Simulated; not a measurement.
Computed results, one entry a study.

## Diamond-structure Si, size series (64 atoms): a short ab initio trajectory

The cell holds 64 atoms: 64 Si. Its edges and angles: a = 10.862 Å, b = 10.862 Å, c = 10.862 Å, α = 90.0°, β = 90.0°, γ = 90.0°. It derives from Si (diamond-structure), repeated 2×2×2. diamond-structure Si (a = 5.431 A), 2 x 2 x 2 conventional cells; every coordinate displaced by a Gaussian of 0.05 A.

- method: Kohn-Sham DFT, LDA, PAW (set soft_2), plane waves
- program: unnamed code
- settings of one run: cutoff 420 eV, 1×1×1 k-mesh, Fermi-Dirac occupations, smearing width 0.05 eV
- cost: 2 runs, 27 min in all on 4 threads of Intel Xeon Platinum 8488C (Sapphire Rapids), shared host (the runs of this entry)
- notes: One k-point samples the zone, so gaps and level spacings can miss the band edges. The pressure of a single frame lacks the kinetic term, about 0.21 GPa here. Only the Γ point is sampled, in a cell whose shortest periodic width is 11 Å.
- mean temperature, second half: 299.3 K
- temperature swing, second half: 25.06 K
- slope of the conserved energy against time, by least squares: -0.004 meV/atom/ps
- free energy per atom: -608.4996 eV/atom
- density: 2.329 g/cm³
- pressure: -0.4817 GPa
- r.m.s. force component: 0.608 eV/Å
- spacing of highest filled and lowest empty level: 0.415 eV
- wall time of the 2 DFT runs: 27 min

Over the second half of 968 fs the temperature averages 299 K with swings of 25 K r.m.s. The conserved energy stays within 0.14 meV/atom, peak to peak. The run spans 0.97 ps, too short for its means to be equilibrium values.

[Hosts, paths, dates, database ids (printed as entryN), source tags and the programs' standing remarks are cut or masked in the printed files.]
